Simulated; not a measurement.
# Gate voltage at the highest density: graphene 3 layers, ABC

A layer charged from two gates alike needs a voltage that grows with the carrier density; the slope is e over the total capacitance.

How it was computed: unnamed code, plane waves with PAW datasets (the program's set soft_2), PBE-D3(BJ); isolated slab, charged sheets 4.5 Å from the outer atoms behind model barriers, atoms held, Fermi-Dirac smearing of 0.02585 eV. The voltage is that of the gates (their mean) against the layer's Fermi level, from the uncharged case, which has no gap over 0.05 eV.

```tsv
run	added electrons (10¹³ per cm²)	gate voltage (V)
run 1	−1.00	−0.44
run 2	−2.00	−0.86
run 3	−4.00	−1.61
run 4	−7.00	−2.68
run 5	−11.00	?
```

Q: Estimate the withheld value from the rows shown.

A least-squares line through the 4 rows shown has slope 0.3712 and intercept −0.0983; no row lies more than 0.03 V off it. The capacitance is 1.602/0.3712 = 4.32 µF/cm², against 3.94 µF/cm² for plates 4.5 Å apart in vacuum on both sides; it is the larger, as where the added charge has its centre outside the outer atoms (not examined here). The line misses the origin, so the series is curved at low densities. At −11.00 it gives 0.3712 × (−11.00) + (−0.0983) = −4.18 V, beyond the rows fitted. Rounding and scatter of the rows alone allow about ±0.074 V there.

The run itself gives −4.07 V: a miss of +0.11 V, or 2.7 % of the value. The capacitance rises a little towards the highest density, as where a small density of states, a quantum capacitance in series, grows with doping.

Caveats: The gates are model sheets, not atoms, and low densities sample few k-points.

Measured cost of this study's runs, whether or not they are used above (PBE-D3(BJ), C, 6 atoms, cutoff 420 eV), all on 4 threads of Arm Neoverse V2, shared host:

| run | charge | k-mesh | wall time |
| --- | --- | --- | --- |
| cell relaxation | 0 | 18×18×1 | 9.1 s |
| SCF, bands and DOS | 0 | 114×114×1 | 2.7 min |
| SCF | +0.005264 | 114×114×1 | 3.1 min |
| SCF | +0.010526 | 114×114×1 | 3.1 min |
| SCF | +0.021054 | 114×114×1 | 3.1 min |
| SCF | +0.036844 | 114×114×1 | 3 min |
| SCF | +0.057898 | 114×114×1 | 3 min |
| SCF, bands and DOS | -0.010526 | 114×114×1 | 3.1 min |
| SCF, bands and DOS | -0.03158 | 114×114×1 | 2.9 min |

[Logs are printed without paths, hosts, clocks, repeated set-up lines and the standing remarks that a program may print on its own settings, such as how far it seeks lower states.]
